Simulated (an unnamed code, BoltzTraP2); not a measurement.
# CsCuBr2 (invented, CuAu-ordered zincblende type): deformation potentials from strained cells

Aim: how do the band edges of CsCuBr2 (invented, CuAu-ordered zincblende type) move and split under small strains? The cell was relaxed beforehand at this level; its volume lies 12.4 % under that of the starting entry.

Method: DFT PBE, scalar-relativistic, plane waves, PAW, in the unnamed code.

## (1) Set-up

Symmetry: P-4m2, No. 115, tetragonal system. Conventional cell: a = 4.645 Å, b = 4.645 Å, c = 7.237 Å, α = 90.00°, β = 90.00°, γ = 90.00°. Nearest to Cs lie 4 Br at 3.45 Å. Nearest to Cu lie 4 Br at 2.55 Å. Br has 2 Cu at 2.55 Å and 2 Cs at 3.45 Å nearest. Farther neighbours and most contacts between anions are not listed.

## (2) Tight relaxation

The runs that follow take small differences, which need a base closer to rest than an ordinary relaxation gives.

Contents of input.yaml:

```yaml
crystal:
  lattice:
    - [4.644885591, 0.0, 0.0]
    - [0.0, 4.644885591, 0.0]
    - [0.0, 0.0, 7.2366186843]
  atoms:
    - { symbol: Cs, position: [0.0, 0.0, 0.0] }
    - { symbol: Cu, position: [0.5, 0.5, 0.5] }
    - { symbol: Br, position: [0.0, 0.5, 0.3530669792] }
    - { symbol: Br, position: [0.5, 0.0, 0.6469330208] }
kpoints:
  mp_grid: { grid: [6, 6, 4] }
hamiltonian:
  xc: pbe
scf:
  occupations: { method: fixed }
output:
  forces: true
  stress: true
  eigenvalues: true
relax:
  adjacent_minimum: "off"
  f_tol: 0.001
  max_steps: 60
  cell: { stress_tol: 0.01 }
```

On the command line:

```
> dft run input.yaml --threads 2 --pin off --max-ram 5120MiB --backend cpu --events-out ev --progress --plain --runs-dir out
```

Numbers of over 12 decimals in the logs are rounded to 6 here.

What it wrote:

```text
Engine: dft, aarch64-unknown-linux-gnu
Pseudopotentials: kind: paw
Pseudopotential: Cs, paw, valence charge 9, recommended cutoff 420 eV (normal), Cs.paw
Pseudopotential: Cu, paw, valence charge 19, recommended cutoff 420 eV (normal), Cu.paw
Pseudopotential: Br, paw, valence charge 7, recommended cutoff 420 eV (normal), Br.paw
Functional definition: PBE
  parameter kappa = 0.804
[...]
F+E_penalty+E_count = -17865.86482246 eV   max|allowed force component| = 8.883e-4 eV/Å   (the final SCF, on the basis selected at the relaxed cell)
  cell:  # Å, volume = 156.1298 Å³
    - [4.644885591, 0.0, 0.0]
    - [0.0, 4.644885591, 0.0]
    - [0.0, 0.0, 7.2366186843]
  atoms:
    - { symbol: Cs, position: [0.0, 0.0, 0.0] }
    - { symbol: Cu, position: [0.5, 0.5, 0.5] }
    - { symbol: Br, position: [0.0, 0.5, 0.3530669792] }
    - { symbol: Br, position: [0.5, 0.0, 0.6469330208] }
[key lines of the parts left out:]
SCF converged after 7 iterations
Free energy (F): -17865.864822 eV
Fermi energy:    3.769389 eV
P = ⅓ Tr σ = 0.0082 GPa (0.082 kbar)
```

Elapsed: 13 s, on 2 threads of Arm Neoverse V2, shared host; peak memory 0.43 GiB; 25 s of CPU time.

Little changed from the start: no atom moved by 0.005 Å and no cell edge by 0.1 %.

This step gave:

- free energy: -17865.8648 eV
- pressure: 0.008182 GPa
- energy per atom: -4466.4662 eV
- volume per atom: 39.03 Å³
- VBM k: 0.1667, 0.1667, 0
- CBM k: 0, 0, 0
- gap on the ground-state mesh: 1.024 eV
- direct gap on the ground-state mesh: 1.189 eV

## (3) Effective masses

Central differences along 13 directions give the curvature at each extremum. Two step lengths are used, which the caption names.

input.yaml, the sections that differ from step 2:

```yaml
scf:
  occupations: { method: gaussian, width: 0.01 }
  n_extra_bands: 10
output:
  eigenvalues: true
  eigenstates:
    kpoints:
      - [0.0, 0.0, 0.0]
      - [0.005914052, 0.0, 0.0]
      - [0.0, 0.005914052, 0.0]
      - [0.0, 0.0, 0.009213949]
      - [0.004181866, 0.004181866, 0.0]
      - [0.004181866, -0.004181866, 0.0]
      - [0.004181866, 0.0, 0.006515246]
      - [0.004181866, 0.0, -0.006515246]
      [... 98 more points cut here ...]
checkpoint:
  read: start.run
  write: ck
  compress: false
  write_wavefunctions: false
  write_every: 100000
# crystal, kpoints, hamiltonian: as in step 2
# relax: removed
```

What it wrote:

```text
Warning: checkpoint.read: basis.xc_grid differs: saved 2, current 1 (points along each axis for each point of the dense box; where the key is left out runs that use forces, runs that use the stress, dielectric runs by a finite field, finite-displacement phonons, runs of phonons.displacement_patterns under a GGA or a meta-GGA, phonons by method: dfpt, dielectric runs by the response, runs on support functions, runs on [...]
[...]
--- Band table (eV; the first three rows and the last of 30) ---
  k-point 0: bands = [... 17 lower, 2.9627, 3.5388, 3.5388, 3.6041, 4.7933, 6.6162, 7.3753, 8.1072, ... 6 higher]
  k-point 1: bands = [... 17 lower, 2.9559, 3.5528, 3.5532, 3.5532, 5.1478, 6.7071, 7.1081, 8.2643, ... 6 higher]
  k-point 2: bands = [... 17 lower, 2.9497, 3.5170, 3.5678, 3.5678, 5.7617, 6.1573, 7.6365, 7.7109, ... 6 higher]
  k-point 29: bands = [... 17 lower, 2.8071, 2.8071, 3.3266, 3.3351, 6.8794, 7.6161, 7.6161, 9.2429, ... 6 higher]
[key lines of the parts left out:]
SCF converged after 3 iterations
Free energy (F): -17865.865092 eV
Fermi energy:    4.281392 eV
```

It took 23 s on 2 threads; peak memory 0.53 GiB.

Numbers from this step:

| Item | Value |
| --- | --- |
| free energy | -17865.8651 eV |
| energy per atom | -4466.4663 eV |
| gap | 1.024 eV |
| least direct gap at the extrema | 1.189 eV |

Principal masses from central differences at 0.008 and 0.03 1/Å; none where several bands meet, where no mass tensor could be fitted or where the gap at the point is too small for a parabola. Band extrema:

```
      band     point      k1      k2  k3  valleys in the zone  degeneracy  E - E_VBM (eV)  direct gap there (eV)  m1 (m_e)  m2 (m_e)  m3 (m_e)  DOS mass of one valley (m_e)  conductivity mass (m_e)  non-parabolicity (1/eV)
conduction         Γ       0       0   0                    1           1           1.024                  1.189     0.319     0.319     0.446                         0.356                    0.352                        -
   valence  Γ-M 0.34  0.1681  0.1681   0                    4           1               0                  1.992      1.82      3.39      8.33                          3.72                     3.11                        -
```

The refined gap is 1.024 eV, within a few meV of the value on the ground-state mesh. Spin–orbit coupling is left out, and with these heavy atoms it can move the edges and change the masses.

## (4) Strained cell: uniform, +0.5 %

Uniform scaling of the cell gives the volume potentials and the stiffness against it.

The cell differs from the one that the last finished run ended in (a 4.645 → 4.668 Å, b 4.645 → 4.668 Å, c 7.237 → 7.273 Å).

Contents of input.yaml:

```yaml
crystal:
  lattice:
    - [4.668110019, 0.0, 0.0]
    - [0.0, 4.668110019, 0.0]
    - [0.0, 0.0, 7.2728017777]
  atoms:
    - { symbol: Cs, position: [0.0, 0.0, 0.0] }
    - { symbol: Cu, position: [0.5, 0.5, 0.5] }
    - { symbol: Br, position: [0.0, 0.5, 0.3530669792] }
    - { symbol: Br, position: [0.5, 0.0, 0.6469330208] }
kpoints:
  mp_grid: { grid: [6, 6, 4] }
hamiltonian:
  xc: pbe
scf:
  occupations: { method: gaussian, width: 0.01 }
  n_extra_bands: 7
output:
  forces: true
  stress: true
  eigenvalues: true
  eigenstates:
    kpoints:
      - [0.0, 0.0, 0.0]
      - [-0.168059322, -0.168059322, 0.0]
      - [-0.168059322, 0.168059322, 0.0]
  write_potential: true
  volumetric_format: npy
relax:
  adjacent_minimum: "off"
  f_tol: 0.002
  max_steps: 30
```

What it wrote:

```text
[...]
k-point 29: bands = [... 17 lower, 2.7143, 2.7143, 3.2274, 3.2289, 6.7548, 7.4964, 7.4964, 9.0562, ... 3 higher]
--- Relaxed structure (2 steps of the walk, 2 accepted, 0 SCFs on fresh bases) ---
  F+E_penalty+E_count = -17865.86297613 eV   max|allowed force component| = 1.979e-3 eV/Å
  atoms:
    - { symbol: Cs, position: [0, 0.0, 0] }
    - { symbol: Cu, position: [0.5, 0.5, 0.5] }
    - { symbol: Br, position: [0, 0.5, 0.353331] }
    - { symbol: Br, position: [0.5, 0.0, 0.646669] }
[key lines of the parts left out:]
SCF converged after 5 iterations
Free energy (F): -17865.862976 eV
Fermi energy:    4.153985 eV
P = ⅓ Tr σ = -0.2563 GPa (-2.563 kbar)
```

Run time: 13 s. Hardware: 2 threads; peak memory 0.44 GiB.

Hardly anything moved in the relaxation; the energy changed by under 0.2 meV an atom.

From the run's Fermi level; bands 1 to 21 are filled. Levels at the listed points:

```
     k1       k2  k3  band 19 (eV)  band 20 (eV)  band 21 (eV)  band 22 (eV)  band 23 (eV)  band 24 (eV)
      0        0   0       -0.7305       -0.7305       -0.6674        0.5039         2.359         3.058
-0.1681  -0.1681   0         -1.07       -0.9536        -0.504         1.461         2.921         3.311
-0.1681   0.1681   0         -1.07       -0.9536        -0.504         1.461         2.921         3.311
```

The pressure is -0.26 GPa.

## (5) Strained cell: uniform, -0.5 %

The opposite sign, so that central differences cancel the even orders.

The cell differs from the one that the last finished run ended in (a 4.668 → 4.622 Å, b 4.668 → 4.622 Å, c 7.273 → 7.200 Å).

input.yaml, as its differences from that of step 4:

```diff
@@ -2,5 +2,5 @@
   lattice:
-    - [4.668110019, 0.0, 0.0]
-    - [0.0, 4.668110019, 0.0]
-    - [0.0, 0.0, 7.2728017777]
+    - [4.621661163, 0.0, 0.0]
+    - [0.0, 4.621661163, 0.0]
+    - [0.0, 0.0, 7.2004355909]
   atoms:
```

What it wrote:

```text
[...]
Crystal: 4 atoms, lattice volume = 153.800 Å³
Basis set: ecut = 420 eV, 2993 PW (Γ), exchange–correlation on 64×64×100 points (8 copies of the dense FFT grid, shifted against one another)
Bands: 28, of which v1, the nominal top of the filled ones, is band 21 counted from 1 (20 counted from 0)
Symmetry: 8 space group operations
[...]
k-point 29: bands = [... 17 lower, 2.9011, 2.9011, 3.4242, 3.4441, 7.0072, 7.7384, 7.7384, 9.4247, ... 3 higher]
--- Relaxed structure (3 steps of the walk, 3 accepted, 0 SCFs on fresh bases) ---
  F+E_penalty+E_count = -17865.86266666 eV   max|allowed force component| = 8.210e-6 eV/Å
  atoms:
    - { symbol: Cs, position: [0, 0.0, 0] }
    - { symbol: Cu, position: [0.5, 0.5, 0.500000] }
    - { symbol: Br, position: [0, 0.5, 0.352653] }
    - { symbol: Br, position: [0.5, 0.0, 0.647347] }
[key lines of the parts left out:]
SCF converged after 5 iterations
Free energy (F): -17865.862667 eV
Fermi energy:    4.410187 eV
P = ⅓ Tr σ = 0.2929 GPa (2.929 kbar)
```

It took 18 s on 2 threads; peak memory 0.44 GiB; 35 s of CPU time.

Hardly anything moved in the relaxation; the energy changed by under 0.2 meV an atom.

From the run's Fermi level; bands 1 to 21 are filled. Levels at the listed points:

```
     k1       k2  k3  band 19 (eV)  band 20 (eV)  band 21 (eV)  band 22 (eV)  band 23 (eV)  band 24 (eV)
      0        0   0       -0.7545       -0.7545       -0.6871        0.5207         2.311         3.131
-0.1681  -0.1681   0        -1.112       -0.9874       -0.5209           1.5         2.905         3.382
-0.1681   0.1681   0        -1.112       -0.9874       -0.5209           1.5         2.905         3.382
```

The pressure is 0.29 GPa.

## (6) Strained cell: along x, +0.5 %

A stretch along x gives the potentials and stresses for that axis.

The cell differs from the one that the last finished run ended in (a 4.622 → 4.668 Å, b 4.622 → 4.645 Å, c 7.200 → 7.237 Å).

input.yaml, as its differences from that of step 5:

```diff
@@ -2,5 +2,5 @@
   lattice:
-    - [4.621661163, 0.0, 0.0]
-    - [0.0, 4.621661163, 0.0]
-    - [0.0, 0.0, 7.2004355909]
+    - [4.668110019, 0.0, 0.0]
+    - [0.0, 4.644885591, 0.0]
+    - [0.0, 0.0, 7.2366186843]
   atoms:
```

What it wrote:

```text
[...]
Crystal: 4 atoms, lattice volume = 156.910 Å³
Basis set: ecut = 420 eV, 3081 PW (Γ), exchange–correlation on 64×64×100 points (8 copies of the dense FFT grid, shifted against one another)
Bands: 28, of which v1, the nominal top of the filled ones, is band 21 counted from 1 (20 counted from 0)
Symmetry: 4 space group operations
[...]
--- Relaxed structure (3 steps of the walk, 3 accepted, 0 SCFs on fresh bases) ---
  F+E_penalty+E_count = -17865.86458010 eV   max|allowed force component| = 1.189e-3 eV/Å
  atoms:
    - { symbol: Cs, position: [0.0, 0.0, -0.000419807] }
    - { symbol: Cu, position: [0.500000, 0.5, 0.500086] }
    - { symbol: Br, position: [0.0, 0.5, 0.353602] }
    - { symbol: Br, position: [0.500000, 0.0, 0.646732] }
[key lines of the parts left out:]
SCF converged after 5 iterations
Free energy (F): -17865.864580 eV
Fermi energy:    4.236854 eV
P = ⅓ Tr σ = -0.0770 GPa (-0.770 kbar)
```

The job ended after 29 s (2 threads; peak memory 0.49 GiB; 56 s of CPU time).

Hardly anything moved in the relaxation; the energy changed by under 0.2 meV an atom.

From the run's Fermi level; bands 1 to 21 are filled. Levels at the listed points:

```
     k1       k2  k3  band 19 (eV)  band 20 (eV)  band 21 (eV)  band 22 (eV)  band 23 (eV)  band 24 (eV)
      0        0   0        -0.746       -0.7389       -0.6774        0.5091         2.346         3.088
-0.1681  -0.1681   0        -1.089       -0.9691       -0.5092         1.473         2.917         3.338
-0.1681   0.1681   0        -1.089       -0.9691       -0.5092         1.473         2.917         3.338
```

## (7) Strained cell: along x, -0.5 %

The opposite sign, so that central differences cancel the even orders.

The cell differs from the one that the last finished run ended in (a 4.668 → 4.622 Å).

input.yaml, as its differences from that of step 6:

```diff
@@ -2,3 +2,3 @@
   lattice:
-    - [4.668110019, 0.0, 0.0]
+    - [4.621661163, 0.0, 0.0]
     - [0.0, 4.644885591, 0.0]
```

What it wrote:

```text
[...]
Crystal: 4 atoms, lattice volume = 155.349 Å³
Basis set: ecut = 420 eV, 3049 PW (Γ), exchange–correlation on 64×64×100 points (8 copies of the dense FFT grid, shifted against one another)
Bands: 28, of which v1, the nominal top of the filled ones, is band 21 counted from 1 (20 counted from 0)
Symmetry: 4 space group operations
[...]
--- Relaxed structure (3 steps of the walk, 3 accepted, 0 SCFs on fresh bases) ---
  F+E_penalty+E_count = -17865.86449395 eV   max|allowed force component| = 1.608e-3 eV/Å
  atoms:
    - { symbol: Cs, position: [0.0, 0, 0.000421582] }
    - { symbol: Cu, position: [0.5, 0.500000, 0.499936] }
    - { symbol: Br, position: [0.0, 0.500000, 0.352444] }
    - { symbol: Br, position: [0.5, 0, 0.647198] }
[key lines of the parts left out:]
SCF converged after 5 iterations
Free energy (F): -17865.864494 eV
Fermi energy:    4.325692 eV
P = ⅓ Tr σ = 0.0954 GPa (0.954 kbar)
```

Elapsed: 28 s, on 2 threads; peak memory 0.49 GiB; 56 s of CPU time.

Hardly anything moved in the relaxation; the energy changed by under 0.2 meV an atom.

From the run's Fermi level; bands 1 to 21 are filled. Levels at the listed points:

```
     k1       k2  k3  band 19 (eV)  band 20 (eV)  band 21 (eV)  band 22 (eV)  band 23 (eV)  band 24 (eV)
      0        0   0       -0.7461       -0.7386       -0.6772        0.5152         2.323         3.101
-0.1681  -0.1681   0        -1.094       -0.9717       -0.5154         1.488         2.909         3.354
-0.1681   0.1681   0        -1.094       -0.9717       -0.5154         1.488         2.909         3.354
```

## (8) Strained cell: along z, +0.5 %

A stretch along z gives the potentials and stresses for that axis.

The cell differs from the one that the last finished run ended in (a 4.622 → 4.645 Å, c 7.237 → 7.273 Å).

input.yaml, as its differences from that of step 7:

```diff
@@ -2,5 +2,5 @@
   lattice:
-    - [4.621661163, 0.0, 0.0]
+    - [4.644885591, 0.0, 0.0]
     - [0.0, 4.644885591, 0.0]
-    - [0.0, 0.0, 7.2366186843]
+    - [0.0, 0.0, 7.2728017777]
   atoms:
```

What it wrote:

```text
[...]
Crystal: 4 atoms, lattice volume = 156.910 Å³
Basis set: ecut = 420 eV, 3105 PW (Γ), exchange–correlation on 64×64×100 points (8 copies of the dense FFT grid, shifted against one another)
Bands: 28, of which v1, the nominal top of the filled ones, is band 21 counted from 1 (20 counted from 0)
Symmetry: 8 space group operations
[...]
k-point 29: bands = [... 17 lower, 2.7834, 2.7834, 3.2936, 3.3055, 6.8234, 7.5708, 7.5708, 9.1650, ... 3 higher]
--- Relaxed structure (3 steps of the walk, 3 accepted, 0 SCFs on fresh bases) ---
  F+E_penalty+E_count = -17865.86456033 eV   max|allowed force component| = 8.850e-6 eV/Å
  atoms:
    - { symbol: Cs, position: [0, 0.0, 0.0] }
    - { symbol: Cu, position: [0.5, 0.5, 0.500000] }
    - { symbol: Br, position: [0, 0.5, 0.352620] }
    - { symbol: Br, position: [0.5, 0.0, 0.647380] }
[key lines of the parts left out:]
SCF converged after 5 iterations
Free energy (F): -17865.864560 eV
Fermi energy:    4.242429 eV
P = ⅓ Tr σ = -0.0924 GPa (-0.924 kbar)
```

Elapsed: 18 s, on 2 threads; peak memory 0.44 GiB; 36 s of CPU time.

From the run's Fermi level; bands 1 to 21 are filled. Levels at the listed points:

```
     k1       k2  k3  band 19 (eV)  band 20 (eV)  band 21 (eV)  band 22 (eV)  band 23 (eV)  band 24 (eV)
      0        0   0       -0.7306       -0.7306       -0.6674        0.5095         2.336          3.07
-0.1681  -0.1681   0        -1.075       -0.9564       -0.5097         1.475         2.914         3.326
-0.1681   0.1681   0        -1.075       -0.9564       -0.5097         1.475         2.914         3.326
```

[end of part 1 of 2]

[Launcher and loader lines and one remark on files are left out of these logs.]

[Logs are printed without paths, hosts, clocks, repeated set-up lines and the standing remarks that a program may print on its own settings, such as how far it seeks lower states.]

[Hosts, paths, dates, database ids (printed as entryN), source tags and the programs' standing remarks are cut or masked in the printed files.]
